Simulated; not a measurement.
# Band gap of CsH (rocksalt (001) film, 5 layers) from density functionals to GW

Wanted: a ladder of band gaps for CsH (rocksalt (001) film, 5 layers), from density functionals to G0W0.

Program: an electronic-structure code. Level of theory: density functionals, hybrids and G0W0, plane waves, PAW. Results are calculated unless marked as measured.

## (1) Set-up

The cell holds 10 atoms: 5 Cs and 5 H. Cell: a = 4.509 Å, b = 4.509 Å, c = 47.400 Å, α = 90.0°, β = 90.0°, γ = 90.0°. It derives from CsH. Vacuum lies along c.

The structure was relaxed with LDA (ions only). The runs that relaxed it are not among those shown. Spin-orbit coupling is left out unless a step names it. The Coulomb interaction is cut off across the vacuum.

The logs state that the PAW files were generated under PBE.

## (2) LDA on the 4×4×1 mesh

Levels along a band path and on the mesh show where this functional puts the band edges.

This step: DFT, LDA, plane waves, PAW; PAW set soft_1.

input.yaml

```yaml
crystal:
  lattice:
    - [4.5085128368, 0.0, 0.0]
    - [0.0, 4.5085128368, 0.0]
    - [0.0, 0.0, 47.4]
  atoms:
    - { symbol: Cs, position: [0.0, 0.0, 0.3723029353] }
    - { symbol: H, position: [0.5, 0.5, 0.3735165359] }
    - { symbol: Cs, position: [0.5, 0.5, 0.4362594546] }
    - { symbol: H, position: [0.0, 0.0, 0.4354435434] }
    - { symbol: Cs, position: [0.0, 0.0, 0.5] }
    - { symbol: H, position: [0.5, 0.5, 0.5] }
    - { symbol: Cs, position: [0.5, 0.5, 0.5637405454] }
    - { symbol: H, position: [0.0, 0.0, 0.5645564566] }
    - { symbol: Cs, position: [0.0, 0.0, 0.6276970647] }
    - { symbol: H, position: [0.5, 0.5, 0.6264834641] }
  periodic: [true, true, false]
kpoints:
  mp_grid: { grid: [4, 4, 1] }
  band_path:
    path: [[0, 0, 0], [0.5, 0, 0], [0.5, 0.5, 0], [0, 0.5, 0], [0, 0, 0]]
    npoints: 10
hamiltonian:
  xc: lda
  pseudopotentials: { kind: paw, paw: { folder: soft_1 }, xc_functional: pbe }
scf:
  occupations: { method: fermi_dirac, width: 0.02 }
  n_extra_bands: 7
output:
  eigenvalues: true
  forces: true
  stress: true
  write_density: true
  write_potential: true
  elf: true
  volumetric_format: npy
```

Launch:

```
$ dft run input.yaml --threads 2 --pin off --max-ram 92160MiB --backend cuda --events-out ev --progress --plain --runs-dir out --devices 1 --max-vram 13GiB
```

Numbers of over 12 decimals in the logs are rounded to 6 here.

The log of the run:

```text
scf.n_extra_bands = 7 over 25 filled bands (N_el = 50.0): the run solves 32 bands
GPUs: using 1 of 1 available (devices: 1).
Engine: dft, x86_64-unknown-linux-gnu
Pseudopotentials: kind: paw
Pseudopotential: Cs, paw, valence charge 9, recommended cutoff 420 eV (normal), soft_1/Cs.paw
Pseudopotential: H, paw, valence charge 1, recommended cutoff 420 eV (normal), soft_1/H.paw
Functional definition: SPW92
  exchange = slater_x
  correlation = pw_c
device memory: the entry about to start is reckoned to put 4.8 GiB on a device that reports 37.1 GiB free (of which the cap on the GPU budget leaves the run 13.0 GiB)
GPU FFT provider: cuFFT
GPU libraries: cuBLAS 13.8.2, cuFFT 12.4.0, cuSOLVER 12.3.4
Crystal: 10 atoms, lattice volume = 963.485 Å³
Basis set: ecut = 420 eV, 18927 PW (Γ)
Bands: 32, of which v1, the nominal top of the filled ones, is band 25 counted from 1 (24 counted from 0)
Symmetry: 16 space group operations
Space group: P4/mmm (ITA 123), of the structure as read, at distance tolerance 9.9e-5 Å
k-points: 6 of 16
Non-local potential: Cs, projectors of the file, l = 0: 3, l = 1: 2, l = 2: 2, l = 3: 2
Non-local potential: H, projectors of the file, l = 0: 2, l = 1: 1
PAW form: soft (Blöchl's): semilocal exchange-correlation on the pseudo side does not see the compensation charge
PAW frozen core: Cs, regenerated for the run's functional, and the local potential with it (the file was generated under x = pbe(κ = 0.804, μ = 0.219515), c = pbe(β = 0.066725))
PAW one-centre angular grid: Cs, 194 points (default); XC on 64 Gauss nodes
PAW one-centre angular grid: H, 110 points (default); XC on 64 Gauss nodes
Initial density: superposition of atomic densities (neutral atoms: chi_scale 0, normalization atom)
Initial wavefunctions: pseudopotential atomic-orbital guess
GPU buffer pool allocated for 327680 grid points (all kernels)
GPU transforms: local potential and band sums: pruned to the plane-wave sphere, on 32×32×320
Functional: x = slater, c = lda
SCF iter   1: F=—  HF=-27608.922140 eV  |F-HF|=—  |Δ(HF+E_count)|=         —  Δρ=2.45e-2  dr2=1.10e1  ethr=3.10e-3  ⟨swp⟩=26.0  Hψ=2010  notcnv=0
preconditioner: auto → Resta (q_TF=auto, 1.666 Å⁻¹)  ε∞=1.6  [insulator: Δε(μ)=3.545 eV  Ē_g=9.757 eV  σ=0.020 eV  W_gap=1.00  n_scr=76 (ndim 8)  ℏωp=7.6 eV  f_vac=0.616  D(μ)=0.00/eV (n_scr^D=0)  ε∞_Penn≈1.6  vacuum switching on, ρ_ref=6.9e-3 e/Å³]
SCF iter   2: F=—  HF=-27604.889057 eV  |F-HF|=—  |Δ(HF+E_count)|=    4.03e0  Δρ=5.69e-3  dr2=8.56e-1  ethr=3.10e-3  ⟨swp⟩=3.8  Hψ=455  notcnv=0  defer=10
SCF iter   3: F=—  HF=-27604.667751 eV  |F-HF|=—  |Δ(HF+E_count)|=   2.21e-1  Δρ=2.79e-3  dr2=5.41e-2  ethr=1.71e-3  ⟨swp⟩=3.0  Hψ=319  notcnv=0  defer=10
SCF iter   4: F=—  HF=-27604.674345 eV  |F-HF|=—  |Δ(HF+E_count)|=   6.59e-3  Δρ=5.40e-4  dr2=7.45e-3  ethr=1.08e-4  ⟨swp⟩=4.3  Hψ=386  notcnv=0  defer=10
SCF iter   5: F=—  HF=-27604.672823 eV  |F-HF|=—  |Δ(HF+E_count)|=   1.52e-3  Δρ=1.82e-4  dr2=5.81e-4  ethr=1.49e-5  ⟨swp⟩=3.2  Hψ=341  notcnv=0  defer=10
SCF iter   6: F=—  HF=-27604.672729 eV  |F-HF|=—  |Δ(HF+E_count)|=   9.41e-5  Δρ=3.62e-5  dr2=1.39e-5  ethr=1.16e-6  ⟨swp⟩=2.8  Hψ=324  notcnv=0  defer=10
SCF iter   7: F=—  HF=-27604.672786 eV  |F-HF|=—  |Δ(HF+E_count)|=   5.72e-5  Δρ=1.53e-5  dr2=5.32e-6  ethr=2.78e-8  ⟨swp⟩=2.8  Hψ=359  notcnv=0  defer=10
SCF iter   8: F=—  HF=-27604.672784 eV  |F-HF|=—  |Δ(HF+E_count)|=   1.63e-6  Δρ=3.26e-6  dr2=1.58e-7  ethr=1.06e-8  ⟨swp⟩=2.3  Hψ=303  notcnv=0  defer=10
SCF iter   9: F=-27604.672784 eV  HF=-27604.672784 eV  |F-HF|=5.93e-9  |Δ(HF+E_count)|=   4.29e-8  Δρ=8.01e-7  dr2=1.04e-8  ethr=2.00e-10  ⟨swp⟩=28.5  Hψ=2113  notcnv=0
SCF 1 converged in 9 iterations: F = -27604.672784 eV  dr2 = 1.04e-8
[...]
device memory: the entry about to start is reckoned to put 3.4 GiB on a device that reports 37.1 GiB free (of which the cap on the GPU budget leaves the run 13.0 GiB)
NSCF: frozen V_eff on 41 k-points
WARN: The output density's exchange-correlation potential varies sharply where the density is thin. Do not read a vacuum level from v_tot or v_xc, or from such a field of the output density. On a cell that repeats whose density bears no net charge and no dipole along the vacuum's axis use v_es (v_loc + v_h of the components); under efield.dipole_correction with no amplitude use v_es + v_field, which holds any externa [...]
SCF converged after 9 iterations
Free energy (F): -27604.672784 eV
Harris-Foulkes:  -27604.672784 eV  (|F-HF|=5.93e-9)
Internal energy: -27604.672784 eV  (E = F + TS)
E sigma→0 (E₀):  -27604.672784 eV
Fermi energy:    -2.338858 eV
--- Per-component energies (eV) ---
  E_band       = -640.605766
  E_kinetic    = 782.587565
  E_local      = -77819.589779  (includes V_loc(G=0)·N_el)
  E_nonlocal   = 127.630011
  E_hartree    = 38532.033313
  E_xc         = -932.936104
  E_vxc        = -744.630718  (∫ρ·V_xc dr)
  E_paw        = -24484.679142  (= ΣΔE_a)
  E_vpaw       = -50.658681  (= ΣTr[D̂ρ^β])
  E_aug_tail   = -0.004030  (compensation charges beyond the density's cutoff)
  E_ewald      = 36188.932582
  E_core_change = 1.352799  (= ΣΔE_core)
  E_smearing   = -0.000000  (= −TS)
  E_closure    = 0.000000  (closes the sum)
  Σ components = -27604.672784   (vs F -27604.672784, Δ=0.00e0)
--- Forces (eV/Å), atoms counted from 1 ---
  atom   1  Cs     0.00000000     0.00000000    -0.00180404
  atom   2  H      0.00000000     0.00000000    -0.00175173
  atom   3  Cs     0.00000000     0.00000000    -0.00165320
  atom   4  H      0.00000000     0.00000000    -0.00081951
  atom   5  Cs    -0.00000000     0.00000000     0.00000000
  atom   6  H      0.00000000    -0.00000000     0.00000000
  atom   7  Cs     0.00000000     0.00000000     0.00165320
  atom   8  H      0.00000000     0.00000000     0.00081951
  atom   9  Cs     0.00000000     0.00000000     0.00180404
  atom  10  H      0.00000000     0.00000000     0.00175173
  max |Σ_I F_I| component: 4.93e-31 eV/Å
--- 2D stress c σ (N/m, compression-positive) ---
       -2.224773       0.000000       0.000000
        0.000000      -2.224773       0.000000
        0.000000       0.000000       0.000000
  P = ½ c Tr σ = -2.2248 N/m
--- Band table (eV; the first three rows and the last of 6) ---
  k-point 0: bands = [... 21 lower, -4.7763, -4.6605, -4.4156, -4.3959, -0.7327 (-0.7340°), -0.7323 (-0.7336°), -0.6274 (-0.6274°), -0.2614 (-0.2613°), ... 3 higher]
  k-point 1: bands = [... 21 lower, -4.2570, -4.2553, -3.9762, -3.9164, -0.6939 (-0.6939°), -0.6289 (-0.6291°), -0.4689 (-0.4689°), -0.1984 (-0.1992°), ... 3 higher]
  k-point 2: bands = [... 21 lower, -3.8735, -3.6053, -3.4793, -3.3149, -1.3587, -1.3291, -0.8780, -0.8336, ... 3 higher]
  k-point 5: bands = [... 21 lower, -4.6177, -4.3302, -4.2164, -4.0598, -0.4301, -0.4301, -0.0105, -0.0105, ... 3 higher]
  ° read free of the cell's end (the report's vacuum.weakly_bound_levels)
```

Run time: 11 s. Hardware: 1 × NVIDIA H100 80GB HBM3 (shared by 6 runs) with 2 threads of AMD EPYC 7R13 (Zen 3), shared host; peak memory 1.1 GiB; 14 s of CPU time.

This step gave:

```yaml
filled_bands: 25
gap: 1.956 eV
valence_top_at: X
conduction_bottom_at: X
least_direct_gap: 1.956 eV
cell_height: 47.40 Å
thickness_between_outer_atoms: 12.11 Å
ionisation_potential_top_face: 3.315 eV
electron_affinity_top_face: 1.359 eV
```

Over mesh and path the gap is 1.956 eV, direct, at k = (0.500, 0.000, 0.000). The program's warnings for this run: xc potential rough in thin density.

## (3) LDA+SOC on the 4×4×1 mesh

This run has two-component orbitals with spin-orbit coupling.

This step: DFT, LDA with spin-orbit coupling, plane waves, PAW; PAW set soft_1.

Edit input.yaml of step 2 so:

```diff
@@ -20,10 +20,13 @@
   band_path:
-    path: [[0, 0, 0], [0.5, 0, 0], [0.5, 0.5, 0], [0, 0.5, 0], [0, 0, 0]]
-    npoints: 10
+    path: [[0.0, 0.0, 0.0], [0.5, 0.0, 0.0], [0.5, 0.5, 0.0], [0.0, 0.5, 0.0]]
+    npoints: 1
 hamiltonian:
   xc: lda
-  pseudopotentials: { kind: paw, paw: { folder: soft_1 }, xc_functional: pbe }
+  pseudopotentials: { kind: paw_fr, paw: { folder: soft_1 }, xc_functional: pbe }
 scf:
-  occupations: { method: fermi_dirac, width: 0.02 }
-  n_extra_bands: 7
+  occupations: { method: fixed }
+  n_extra_bands: 14
+magnetization:
+  noncollinear: true
+  spin_orbit: true
 output:
@@ -32,5 +35 @@
   stress: true
-  write_density: true
-  write_potential: true
-  elf: true
-  volumetric_format: npy
```

The log of the run:

```text
[...]
GPUs: using 1 of 1 available (devices: 1).
[...]
non-collinear run that drives no moment, with spin-orbit: no starting moment large enough to seed its density (crystal.atoms[].spin), no starting occupations that ask for one, no magnetisation constraint and no magnetic field, so the semilocal B_xc is pinned to zero
[...]
GPU FFT provider: cuFFT
GPU libraries: cuBLAS 13.8.2, cuFFT 12.4.0, cuSOLVER 12.3.4
Crystal: 10 atoms, lattice volume = 963.485 Å³
Basis set: ecut = 420 eV, 18927 PW (Γ)
Bands: 64, of which v1, the nominal top of the filled ones, is band 50 counted from 1 (49 counted from 0)
Symmetry: 16 space group operations + 16 with time reversal
[...]
k-points: 6 of 16
Projection manifold: j_resolved (fully-relativistic pseudo-atomic orbitals)
[...]
atom   9  Cs     0.00000000     0.00000000     0.00113972
  atom  10  H      0.00000000     0.00000000     0.00101503
  max |Σ_I F_I| component: 4.34e-19 eV/Å
--- 2D stress c σ (N/m, compression-positive) ---
       -2.236770       0.000000       0.000000
        0.000000      -2.236770       0.000000
        0.000000       0.000000       0.000000
  P = ½ c Tr σ = -2.2368 N/m
--- Band table (eV; the first three rows and the last of 6) ---
  k-point 0: bands = [... 46 lower, -4.4168, -4.4168, -4.3959, -4.3959, -0.7356 (-0.7369°), -0.7356 (-0.7369°), -0.7350 (-0.7363°), -0.7350 (-0.7363°), ... 10 higher]
  k-point 1: bands = [... 46 lower, -3.9775, -3.9775, -3.9164, -3.9164, -0.6971 (-0.6972°), -0.6971 (-0.6972°), -0.6296 (-0.6298°), -0.6296 (-0.6298°), ... 10 higher]
  k-point 2: bands = [... 46 lower, -3.4807, -3.4807, -3.3157, -3.3157, -1.3589, -1.3589, -1.3294, -1.3294, ... 10 higher]
  k-point 5: bands = [... 46 lower, -4.2191, -4.2191, -4.0627, -4.0627, -0.4356, -0.4356, -0.4281, -0.4281, ... 10 higher]
  ° read free of the cell's end (the report's vacuum.weakly_bound_levels)
[key lines of the parts left out:]
SCF converged after 9 iterations
Magnetization: |M| = 0.0000 μB,  M = (+0.0000, +0.0000, +0.0000) μB
Free energy (F): -27625.191550 eV
Fermi energy:    -3.315654 eV
```

Elapsed: 9.5 s, on 1 × NVIDIA H100 80GB HBM3 (shared by 6 runs) with 2 threads; peak memory 1.2 GiB.

Numbers from this step:

```yaml
gap: 1.957 eV
valence_top_at: X
conduction_bottom_at: X
least_direct_gap: 1.957 eV
cell_height: 47.40 Å
thickness_between_outer_atoms: 12.11 Å
ionisation_potential_top_face: 3.315 eV
electron_affinity_top_face: 1.359 eV
```

Over mesh and listed points the gap is 1.957 eV, direct, at k = (0.500, 0.000, 0.000). LDA+SOC against LDA: 1.957 − 1.956 = +0.001 eV, with the same mesh, set of files (read in its fully relativistic form for the spin-orbit run) and cutoff, and both edges at the same k points. The spin-orbit run sees mesh and listed points alone, so its gap is an upper bound: the coupling can move an edge off these points, and the change over the zone, its sign included where it is small, is not known.

## (4) HSE06 on the 4×4×1 mesh

HSE06 mixes in a quarter of exact exchange at short range.

This step: DFT, HSE06, plane waves, PAW; PAW set soft_1.

Edit input.yaml of step 3 so:

```diff
@@ -23,13 +23,12 @@
 hamiltonian:
-  xc: lda
-  pseudopotentials: { kind: paw_fr, paw: { folder: soft_1 }, xc_functional: pbe }
+  xc: hse06
+  pseudopotentials: { kind: paw, paw: { folder: soft_1 } }
 scf:
   occupations: { method: fixed }
-  n_extra_bands: 14
-magnetization:
-  noncollinear: true
-  spin_orbit: true
+  n_extra_bands: 7
 output:
   eigenvalues: true
-  forces: true
-  stress: true
+  write_density: true
+  write_potential: true
+  elf: true
+  volumetric_format: npy
```

The log of the run:

```text
[...]
GPUs: using 1 of 1 available (devices: 1).
[...]
davidson cushion auto → on  (no smearing: the cushion is to keep the highest requested band from converging to the state above it; pin scf.eigensolver.cushion to override)
[...]
GPU FFT provider: cuFFT
GPU libraries: cuBLAS 13.8.2, cuFFT 12.4.0, cuSOLVER 12.3.4
Crystal: 10 atoms, lattice volume = 963.485 Å³
Basis set: ecut = 420 eV, 18927 PW (Γ)
[...]
k-point 0: bands = [... 21 lower, -5.1050, -5.0889, -4.8135, -4.7543, -0.5003, -0.4994, 0.2911, 0.6228, ... 3 higher]
  k-point 1: bands = [... 21 lower, -4.6769, -4.5925, -4.3689, -4.2749, -0.2032, -0.1938, 0.4185, 0.4921, ... 3 higher]
  k-point 2: bands = [... 21 lower, -4.2850, -4.0137, -3.8741, -3.7230, -0.4699, -0.4507, -0.0266, 0.0073, ... 3 higher]
  k-point 5: bands = [... 21 lower, -5.0473, -4.7529, -4.6287, -4.4758, 0.4868, 0.4868, 0.8850, 0.8850, ... 3 higher]
  the weakly bound empty levels are not read free of the cell's end (exact_exchange)
[key lines of the parts left out:]
Free energy (F): -28460.223026 eV
Fermi energy:    -3.722992 eV
```

Elapsed: 56 s, on 1 × NVIDIA H100 80GB HBM3 (shared by 6 runs) with 2 threads; peak memory 1.9 GiB; 68 s of CPU time.

Numbers from this step:

* gap: 3.223 eV
* valence top at: X
* conduction bottom at: Γ
* least direct gap: 3.253 eV
* ionisation potential (top face): 3.723 eV
* electron affinity (top face): 0.5001 eV
* exact-exchange fraction: 0.25

Over mesh and listed points the gap is 3.223 eV, from k = (0.500, 0.000, 0.000) to k = Γ. The least direct gap found is 3.253 eV, at k = (0.500, 0.000, 0.000). HSE06 against LDA: 3.223 − 1.956 = +1.267 eV. Mesh, set of files and cutoff are the same, but the conduction bottom lies at another k point, so this need not be the shift of one pair of states. The program's warnings for this run: xc potential rough in thin density.

(Continued in part 2 of 2.)

[Paths, hosts, dates, memory and timing lines, banners, echoed tables and standing remarks are left out of the program output.]

[Logs are printed without paths, hosts, clocks, repeated set-up lines and the standing remarks that a program may print on its own settings, such as how far it seeks lower states.]

[Runs of the session that timed out or met a known fault of the program may be left out.]

[Cells called generated may have been cut or substituted from an entry of the Crystallography Open Database or the Materials Project.]

[Hosts, paths, dates, database ids (printed as entryN), source tags and the programs' standing remarks are cut or masked in the printed files.]
